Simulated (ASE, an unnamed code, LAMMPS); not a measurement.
## LiCl/NaCl superlattice along [001] (432 atoms): a short ab initio trajectory

Wanted: a short trajectory of LiCl/NaCl superlattice along [001] (432 atoms) with its pair distributions.

Main program and level: unnamed code; Kohn-Sham DFT, PBE, PAW (set soft_2), plane waves.

## (1) Starting point

The cell holds 432 atoms: 144 Li, 216 Cl and 72 Na. Its edges and angles: a = 23.928 Å, b = 23.928 Å, c = 15.472 Å, α = 90.0°, β = 90.0°, γ = 90.0°. It derives from LiCl and NaCl. Rock-salt lattice with in-plane constant 5.64 Å; 2 periods of LiCl and 1 of NaCl along [001], 6 x 6 in-plane cells; the two parts stretched along z by 0.8548 and 1.0; minimised with a classical potential (one cell length free). Regions: LiCl, 288 atoms (144 Li and 144 Cl); NaCl, 144 atoms (72 Na and 72 Cl).

Limits known from the start: The host structure and its lattice constant were typed by rule, without a check against the phase diagram. Only the Γ point is sampled, in a cell whose shortest periodic width is 15 Å.

## (2) The classical run that made the cell

A minimisation with a classical potential prepares the built cell.

This step: classical potential: embedded-ion method (Zhou and Doty, Phys. Rev. B 78, 224307 (2008)) (LAMMPS stable Jul 2025 - Update 4).

File in.lammps:

```
units metal
atom_style charge
boundary p p p
atom_modify map array
read_data structure.data
pair_style eim
pair_coeff * * Cl Li Na ffield.eim Cl Li Na
thermo_style custom step temp pe press lx ly lz fmax
thermo 200
min_style cg
minimize 0 1e-4 3000 30000
fix box all box/relax z 0.0 vmax 0.001
minimize 0 1e-4 3000 30000
unfix box
minimize 0 1e-4 2000 20000
write_data relaxed.data nocoeff
```

The run is started by

```
$ lmp -in in.lammps -log log.lammps -screen none -nocite
```

Numbers of over 12 decimals in the logs are rounded to 6 here.

Log:

```text
LAMMPS (22 Jul 2025 - Update 4)
  432 atoms
   Step          Temp          PotEng         Press            Lx             Ly             Lz            Fmax     
         0   0             -1416.2207     -11430.05       23.928493      23.928493      15.282136      4.2679836    
        15   0             -1443.8549     -42718.941      23.928493      23.928493      15.282136      4.1119777e-06
15 steps with 432 atoms
Minimization stats:
  Stopping criterion = force tolerance
  Energy initial, next-to-last, final = 
     -1416.22068061352  -1443.85485086433  -1443.85485086492
  Force two-norm initial, final = 38.64777 4.1400716e-05
  Force max component initial, final = 4.2679836 4.1119777e-06
  Iterations, force evaluations = 15 30
   Step          Temp          PotEng         Press            Lx             Ly             Lz            Fmax     
        15   0             -1443.8549     -42718.941      23.928493      23.928493      15.282136      4.1119777e-06
        66   0             -1445.3003     -62456.929      23.928493      23.928493      15.471834      7.5832155e-06
51 steps with 432 atoms
Minimization stats:
  Stopping criterion = force tolerance
  Energy initial, next-to-last, final = 
     -1443.85485086492  -1445.30027569026  -1445.30027569027
  Force two-norm initial, final = 242.2045 9.9443357e-05
  Force max component initial, final = 242.2045 5.1284419e-05
  Iterations, force evaluations = 51 91
   Step          Temp          PotEng         Press            Lx             Ly             Lz            Fmax     
        66   0             -1445.3003     -62456.929      23.928493      23.928493      15.471834      7.5832155e-06
        67   0             -1445.3003     -62456.937      23.928493      23.928493      15.471834      2.1323305e-06
1 steps with 432 atoms
Minimization stats:
  Stopping criterion = force tolerance
  Energy initial, next-to-last, final = 
     -1445.30027569027  -1445.30027569027  -1445.30027569041
  Force two-norm initial, final = 8.5199117e-05 2.9452263e-05
  Force max component initial, final = 7.5832155e-06 2.1323305e-06
  Iterations, force evaluations = 1 2
```

## (3) Dynamics started at 600 K

Without a thermostat the total energy must stay constant, which tests forces and time step. The time step is 1.0 fs.

File input.yaml:

```yaml
crystal:
  lattice:
    - [23.92849, 0.0, 0.0]
    - [0.0, 23.92849, 0.0]
    - [0.0, 0.0, 15.47183]
  atoms:
    - { symbol: Li, position: [0.0, 0.0, 0.9847] }
    - { symbol: Cl, position: [0.08333, 0.91667, 0.98726] }
    - { symbol: Li, position: [0.16667, 0.0, 0.9847] }
    - { symbol: Cl, position: [0.25, 0.91667, 0.98726] }
    - { symbol: Li, position: [0.33333, 0.0, 0.9847] }
    - { symbol: Cl, position: [0.41667, 0.91667, 0.98726] }
    - { symbol: Li, position: [0.5, 0.0, 0.9847] }
    - { symbol: Cl, position: [0.58333, 0.91667, 0.98726] }
    - { symbol: Li, position: [0.66667, 0.0, 0.9847] }
    - { symbol: Cl, position: [0.75, 0.91667, 0.98726] }
    - { symbol: Li, position: [0.83333, 0.0, 0.9847] }
    - { symbol: Cl, position: [0.91667, 0.91667, 0.98726] }
    - { symbol: Li, position: [0.0, 0.16667, 0.9847] }
    - { symbol: Cl, position: [0.08333, 0.08333, 0.98726] }
    - { symbol: Li, position: [0.16667, 0.16667, 0.9847] }
    - { symbol: Cl, position: [0.25, 0.08333, 0.98726] }
    - { symbol: Li, position: [0.33333, 0.16667, 0.9847] }
    - { symbol: Cl, position: [0.41667, 0.08333, 0.98726] }
    - { symbol: Li, position: [0.5, 0.16667, 0.9847] }
    - { symbol: Cl, position: [0.58333, 0.08333, 0.98726] }
    - { symbol: Li, position: [0.66667, 0.16667, 0.9847] }
    - { symbol: Cl, position: [0.75, 0.08333, 0.98726] }
    - { symbol: Li, position: [0.83333, 0.16667, 0.9847] }
    - { symbol: Cl, position: [0.91667, 0.08333, 0.98726] }
    - { symbol: Li, position: [0.08333, 0.08333, 0.14661] }
    - { symbol: Cl, position: [0.16667, 0.0, 0.14582] }
    - { symbol: Li, position: [0.25, 0.08333, 0.14661] }
    - { symbol: Cl, position: [0.33333, 0.0, 0.14582] }
    - { symbol: Li, position: [0.41667, 0.08333, 0.14661] }
    - { symbol: Cl, position: [0.5, 0.0, 0.14582] }
    - { symbol: Li, position: [0.58333, 0.08333, 0.14661] }
    - { symbol: Cl, position: [0.66667, 0.0, 0.14582] }
    [... 394 atom lines left out ...]
    - { symbol: Na, position: [0.58333, 0.91667, 0.81341] }
    - { symbol: Cl, position: [0.66667, 0.83333, 0.81806] }
    - { symbol: Na, position: [0.75, 0.91667, 0.81341] }
    - { symbol: Cl, position: [0.83333, 0.83333, 0.81806] }
    - { symbol: Na, position: [0.91667, 0.91667, 0.81341] }
    - { symbol: Cl, position: [0.0, 0.83333, 0.81806] }
kpoints:
  mp_grid: { grid: [1, 1, 1] }
hamiltonian:
  xc: pbe
scf:
  occupations: { method: fixed }
output:
  forces: true
md:
  timestep: 1.0
  n_steps: 113
  ensemble: nve
  temperature: 600
  initial_velocities: maxwell_boltzmann
  seed: 5750
```

The run is started by

```
$ dft run input.yaml --threads 32 --pin off --max-ram 143360MiB --backend cuda --events-out ev --progress --plain --runs-dir out
```

Log:

```text
Warning: md: disabling space-group detection — thermal motion breaks the input geometry's symmetry, so no spatial operation reduces the k-mesh or symmetrises the density; time reversal is kept, so that k and −k are solved as one point where they differ and the mesh holds both, and exact exchange and, on two spinor components, a DFT+U term hold to it where the run has them: [...]
Engine: dft, aarch64-unknown-linux-gnu
Pseudopotentials: kind: paw
Pseudopotential: Li, paw, valence charge 3, recommended cutoff 420 eV (normal), Li.paw
Pseudopotential: Cl, paw, valence charge 7, recommended cutoff 420 eV (normal), Cl.paw
Pseudopotential: Na, paw, valence charge 9, recommended cutoff 420 eV (normal), Na.paw
[... 5 lines on functional and potentials left out ...]
device memory: the entry about to start is reckoned to put 33.2 GiB on a device that reports 182.5 GiB free
GPU FFT provider: cuFFT
GPU libraries: cuBLAS 13.8.1, cuFFT 12.4.0, cuSOLVER 12.3.2
GPU matrix products: emulated (plane waves: as basis.precision tells), large ones in fixed point in workspaces of 1.00 GiB
Crystal: 432 atoms, lattice volume = 8858.746 Å³
Basis set: ecut = 420 eV, 173199 PW (Γ), exchange–correlation on 320×320×216 points (8 copies of the dense FFT grid, shifted against one another)
Bands: 1728, of which v1, the nominal top of the filled ones, is band 1296 counted from 1 (1295 counted from 0)
Symmetry: 1 space group operations
k-points: 1
[... 7 lines on functional and potentials left out ...]
Initial density: superposition of atomic densities (neutral atoms: chi_scale 0, normalization atom), corrected by the library's trained network
Initial wavefunctions: pseudopotential atomic-orbital guess
GPU buffer pool allocated for 2764800 grid points (all kernels)
GPU transforms: local potential and band sums: pruned to the plane-wave sphere, on 160×160×108
Functional: x = pbe(κ = 0.804, μ = 0.219515), c = pbe(β = 0.066725)
SCF iter   1: F=—  HF=-370442.834064 eV  |F-HF|=—  |Δ(HF+E_count)|=         —  Δρ=4.93e-4  dr2=2.61e-1  ethr=1.77e-3  ⟨swp⟩=5.0  Hψ=4801  notcnv=0  defer=427
preconditioner: auto → Resta (q_TF=auto, 2.223 Å⁻¹)  ε∞=2.7  [insulator: Δε(μ)=5.234 eV  Ē_g=12.661 eV  n_scr=1646 (ndim 8)  ℏωp=16.4 eV  f_vac=0.001  ε∞_Penn≈2.7]
SCF iter   2: F=—  HF=-370442.598699 eV  |F-HF|=—  |Δ(HF+E_count)|=   2.35e-1  Δρ=2.68e-4  dr2=5.84e-2  ethr=1.01e-5  ⟨swp⟩=3.0  Hψ=3441  notcnv=0  defer=427
SCF iter   3: F=—  HF=-370442.568719 eV  |F-HF|=—  |Δ(HF+E_count)|=   3.00e-2  Δρ=1.74e-4  dr2=5.86e-3  ethr=2.25e-6  ⟨swp⟩=4.0  Hψ=1959  notcnv=0  defer=419
automatic band count: iteration 3 solves 1720 bands in place of 1728: the levels show a gap, and the empty bands left out lie too high to hold charge; the band table lists the bands solved (type scf.n_extra_bands for more)
SCF iter   4: F=—  HF=-370442.569869 eV  |F-HF|=—  |Δ(HF+E_count)|=   1.15e-3  Δρ=6.81e-5  dr2=3.56e-4  ethr=2.26e-7  ⟨swp⟩=2.0  Hψ=2587  notcnv=0  defer=419
SCF iter   5: F=—  HF=-370442.576408 eV  |F-HF|=—  |Δ(HF+E_count)|=   6.54e-3  Δρ=1.69e-5  dr2=4.03e-5  ethr=1.37e-8  ⟨swp⟩=2.0  Hψ=3016  notcnv=0  defer=419
SCF iter   6: F=—  HF=-370442.587935 eV  |F-HF|=—  |Δ(HF+E_count)|=   1.15e-2  Δρ=9.05e-6  dr2=5.49e-6  ethr=1.56e-9  ⟨swp⟩=2.0  Hψ=2597  notcnv=0  defer=422
SCF iter   7: F=—  HF=-370442.587943 eV  |F-HF|=—  |Δ(HF+E_count)|=   7.42e-6  Δρ=3.68e-6  dr2=7.91e-7  ethr=2.12e-10  ⟨swp⟩=2.0  Hψ=2313  notcnv=0  defer=422
SCF iter   8: F=-370442.587944 eV  HF=-370442.587944 eV  |F-HF|=3.41e-8  |Δ(HF+E_count)|=   1.57e-6  Δρ=8.18e-7  dr2=4.74e-8  ethr=3.86e-12  ⟨swp⟩=2.0  Hψ=5546  notcnv=0
SCF 1 converged in 8 iterations: F = -370442.587944 eV  dr2 = 4.74e-8
  greatest PAW one-centre occupation: 1.000 electrons in one spin orbital (limit 2), on the Li atom at site 328 (counted from 0), in its partial waves of l = 0
md step     0: t =     0.00 fs  T =   600.0 K  F+E_penalty+E_count = -370442.58794416 eV  E_kin = 33.426636 eV  conserved = -370409.16130844 eV  (8 SCF iters)
[... from here on, the SCF cycles and remarks between the steps are left out ...]
md step     1: t =     1.00 fs  T =   599.3 K  F+E_penalty+E_count = -370442.55011377 eV  E_kin = 33.388838 eV  conserved = -370409.16127582 eV  (7 SCF iters)
md step     2: t =     2.00 fs  T =   597.6 K  F+E_penalty+E_count = -370442.45611985 eV  E_kin = 33.294895 eV  conserved = -370409.16122474 eV  (7 SCF iters)
md step     4: t =     4.00 fs  T =   591.3 K  F+E_penalty+E_count = -370442.10313779 eV  E_kin = 32.942067 eV  conserved = -370409.16107096 eV  (7 SCF iters)
md step     6: t =     6.00 fs  T =   581.2 K  F+E_penalty+E_count = -370441.53932589 eV  E_kin = 32.378487 eV  conserved = -370409.16083918 eV  (4 SCF iters)
md step     8: t =     8.00 fs  T =   567.6 K  F+E_penalty+E_count = -370440.78030712 eV  E_kin = 31.619763 eV  conserved = -370409.16054384 eV  (3 SCF iters)
md step    10: t =    10.00 fs  T =   550.8 K  F+E_penalty+E_count = -370439.84698406 eV  E_kin = 30.686806 eV  conserved = -370409.16017848 eV  (7 SCF iters)
md step    12: t =    12.00 fs  T =   531.4 K  F+E_penalty+E_count = -370438.76538771 eV  E_kin = 29.605649 eV  conserved = -370409.15973895 eV  (3 SCF iters)
md step    14: t =    14.00 fs  T =   509.9 K  F+E_penalty+E_count = -370437.56624875 eV  E_kin = 28.406994 eV  conserved = -370409.15925461 eV  (2 SCF iters)
md step    16: t =    16.00 fs  T =   486.9 K  F+E_penalty+E_count = -370436.28410264 eV  E_kin = 27.125364 eV  conserved = -370409.15873863 eV  (2 SCF iters)
md step    18: t =    18.00 fs  T =   463.1 K  F+E_penalty+E_count = -370434.95582550 eV  E_kin = 25.797605 eV  conserved = -370409.15822016 eV  (2 SCF iters)
md step    20: t =    20.00 fs  T =   439.1 K  F+E_penalty+E_count = -370433.61864368 eV  E_kin = 24.460917 eV  conserved = -370409.15772700 eV  (7 SCF iters)
md step    22: t =    22.00 fs  T =   415.5 K  F+E_penalty+E_count = -370432.30786017 eV  E_kin = 23.150572 eV  conserved = -370409.15728848 eV  (3 SCF iters)
md step    24: t =    24.00 fs  T =   393.1 K  F+E_penalty+E_count = -370431.05473151 eV  E_kin = 21.897780 eV  conserved = -370409.15695129 eV  (2 SCF iters)
md step    26: t =    26.00 fs  T =   372.1 K  F+E_penalty+E_count = -370429.88492534 eV  E_kin = 20.728215 eV  conserved = -370409.15671040 eV  (2 SCF iters)
md step    28: t =    28.00 fs  T =   352.9 K  F+E_penalty+E_count = -370428.81783651 eV  E_kin = 19.661273 eV  conserved = -370409.15656316 eV  (2 SCF iters)
md step    30: t =    30.00 fs  T =   335.8 K  F+E_penalty+E_count = -370427.86669304 eV  E_kin = 18.710194 eV  conserved = -370409.15649863 eV  (7 SCF iters)
md step    32: t =    32.00 fs  T =   321.0 K  F+E_penalty+E_count = -370427.03905911 eV  E_kin = 17.882556 eV  conserved = -370409.15650267 eV  (3 SCF iters)
md step    34: t =    34.00 fs  T =   308.4 K  F+E_penalty+E_count = -370426.33729679 eV  E_kin = 17.180711 eV  conserved = -370409.15658582 eV  (3 SCF iters)
md step    36: t =    36.00 fs  T =   298.0 K  F+E_penalty+E_count = -370425.75876165 eV  E_kin = 16.602028 eV  conserved = -370409.15673383 eV  (3 SCF iters)
md step    38: t =    38.00 fs  T =   289.7 K  F+E_penalty+E_count = -370425.29589169 eV  E_kin = 16.138931 eV  conserved = -370409.15696115 eV  (3 SCF iters)
md step    40: t =    40.00 fs  T =   283.2 K  F+E_penalty+E_count = -370424.93662044 eV  E_kin = 15.779393 eV  conserved = -370409.15722757 eV  (7 SCF iters)
md step    42: t =    42.00 fs  T =   278.4 K  F+E_penalty+E_count = -370424.66552002 eV  E_kin = 15.508003 eV  conserved = -370409.15751712 eV  (3 SCF iters)
md step    44: t =    44.00 fs  T =   274.8 K  F+E_penalty+E_count = -370424.46569773 eV  E_kin = 15.307908 eV  conserved = -370409.15778983 eV  (3 SCF iters)
[...]
md step   100: t =   100.00 fs  T =   322.7 K  F+E_penalty+E_count = -370427.13912351 eV  E_kin = 17.980075 eV  conserved = -370409.15904852 eV  (7 SCF iters)
md step   102: t =   102.00 fs  T =   323.6 K  F+E_penalty+E_count = -370427.18510231 eV  E_kin = 18.026041 eV  conserved = -370409.15906093 eV  (3 SCF iters)
md step   104: t =   104.00 fs  T =   323.8 K  F+E_penalty+E_count = -370427.19744435 eV  E_kin = 18.038422 eV  conserved = -370409.15902261 eV  (2 SCF iters)
md step   106: t =   106.00 fs  T =   323.4 K  F+E_penalty+E_count = -370427.17839005 eV  E_kin = 18.019462 eV  conserved = -370409.15892786 eV  (2 SCF iters)
md step   108: t =   108.00 fs  T =   322.6 K  F+E_penalty+E_count = -370427.13353734 eV  E_kin = 17.974749 eV  conserved = -370409.15878811 eV  (2 SCF iters)
md step   110: t =   110.00 fs  T =   321.5 K  F+E_penalty+E_count = -370427.07152837 eV  E_kin = 17.912921 eV  conserved = -370409.15860723 eV  (7 SCF iters)
md step   112: t =   112.00 fs  T =   320.3 K  F+E_penalty+E_count = -370427.00319169 eV  E_kin = 17.844776 eV  conserved = -370409.15841593 eV  (3 SCF iters)
md step   113: t =   113.00 fs  T =   319.7 K  F+E_penalty+E_count = -370426.97030697 eV  E_kin = 17.811983 eV  conserved = -370409.15832433 eV  (7 SCF iters)
SCF converged after 7 iterations
Free energy (F): -370426.970307 eV
Harris-Foulkes:  -370426.970307 eV  (|F-HF|=8.56e-9)
Internal energy: -370426.970307 eV  (E = F + TS)
E sigma→0 (E₀):  -370426.970307 eV
Fermi energy:    1.326311 eV
--- Per-component energies (eV) ---
  E_band       = -33495.069946
  E_kinetic    = 46813.116436
  E_local      = -181194.988989  (includes V_loc(G=0)·N_el)
  E_nonlocal   = 9660.963457
  E_hartree    = 63717.362967
  E_xc         = -27651.775879
  E_vxc        = -32161.384415  (∫ρ·V_xc dr)
  E_paw        = -164403.990910  (= ΣΔE_a)
  E_vpaw       = -4047.524226  (= ΣTr[D̂ρ^β])
  E_aug_tail   = 0.018980  (compensation charges beyond the density's cutoff)
  E_ewald      = -117367.676370
  E_smearing   = -0.000000  (= −TS)
  E_closure    = -0.000000  (closes the sum)
  Σ components = -370426.970307   (vs F -370426.970307, Δ=0.00e0)
--- Forces (eV/Å), atoms counted from 1 ---
[... 432 lines of forces left out ...]
  max |Σ_I F_I| component: 1.60e-4 eV/Å
--- MD trajectory: 113 steps, t = 0.0 → 113.0 fs ---
  final state: T = 319.7 K   F+E_penalty+E_count = -370426.97030697 eV   E_kin = 17.811983 eV
  conserved energy: peak-to-peak 4.818e-3 eV (1.115e-5 eV/atom) over 113.0 fs
```

Run time: 3.6 min. Hardware: 1 × NVIDIA GB200 with 32 threads of Arm Neoverse V2, shared host; peak memory 2 GiB.

The column dr2 measures how far the density is from self-consistency, as an energy; F and HF (Harris–Foulkes) agree once it is small.

That memory is the host's; the program planned up to 33.2 GiB on the GPU. Forces of this run were stored rounded, and per-atom blocks of the log weren't kept.

The program notes that it switched symmetry off.

Rows from the run:

```csv
time (fs),T (K),potential (meV/atom),conserved (meV/atom)
0.0,600,0.0,0.00
8.0,568,4.2,0.00
16.0,487,14.6,0.01
22.0,416,23.8,0.01
30.0,336,34.1,0.01
38.0,290,40.0,0.01
46.0,272,42.3,0.01
54.0,268,42.8,0.01
60.0,270,42.6,0.01
68.0,278,41.5,0.01
76.0,290,40.0,0.01
84.0,302,38.4,0.01
92.0,314,36.8,0.01
98.0,321,35.9,0.01
106.0,323,35.7,0.01
113.0,320,36.2,0.01
```

Table of mean square displacement by time lag:

```
time lag (fs)  Cl (Å²)  Li (Å²)  Na (Å²)
          1.0   2.4e-5   1.4e-4   3.0e-5
          3.0   2.1e-4  0.00126   2.7e-4
          5.0   5.9e-4  0.00347   7.5e-4
          8.0  0.00148  0.00876  0.00188
         10.0  0.00229   0.0135  0.00290
         12.0  0.00327   0.0192  0.00413
         15.0  0.00503   0.0294  0.00631
         17.0  0.00638   0.0371  0.00799
         19.0  0.00788   0.0455  0.00982
         22.0   0.0104   0.0593   0.0128
         24.0   0.0122   0.0691   0.0150
         26.0   0.0141   0.0793   0.0173
         29.0   0.0171   0.0952   0.0209
         31.0   0.0192    0.106   0.0234
         33.0   0.0214    0.117   0.0260
         36.0   0.0249    0.134   0.0299
         38.0   0.0272    0.145   0.0326
         40.0   0.0296    0.156   0.0353
         43.0   0.0333    0.172   0.0394
         45.0   0.0358    0.182   0.0421
         47.0   0.0383    0.192   0.0448
         50.0   0.0420    0.207   0.0488
         52.0   0.0446    0.216   0.0514
         54.0   0.0471    0.225   0.0540
         57.0   0.0509    0.238   0.0577
```

Over the second half of 113 fs the temperature averages 301 K, rising from about 274 to 322 K (means over the first and last quarter of that half). The conserved energy stays within 0.011 meV/atom, peak to peak. The mean temperature of 301 K lies well off the 600 K of the input: without a thermostat, part of the starting kinetic energy flows into potential energy (about half from a start near a minimum). The count of bonds goes from 1296 in the first frame to 1196 in the last, by one set of cutoffs: 101 pairs passed out of them and 1 came within. The run spans 0.11 ps, too short for its means to be equilibrium values.

(Part 1 of 2 ends here.)

[Logs are printed without paths, hosts, clocks, repeated set-up lines and the standing remarks that a program may print on its own settings, such as how far it seeks lower states.]

[Hosts, paths, dates, database ids (printed as entryN), source tags and the programs' standing remarks are cut or masked in the printed files.]
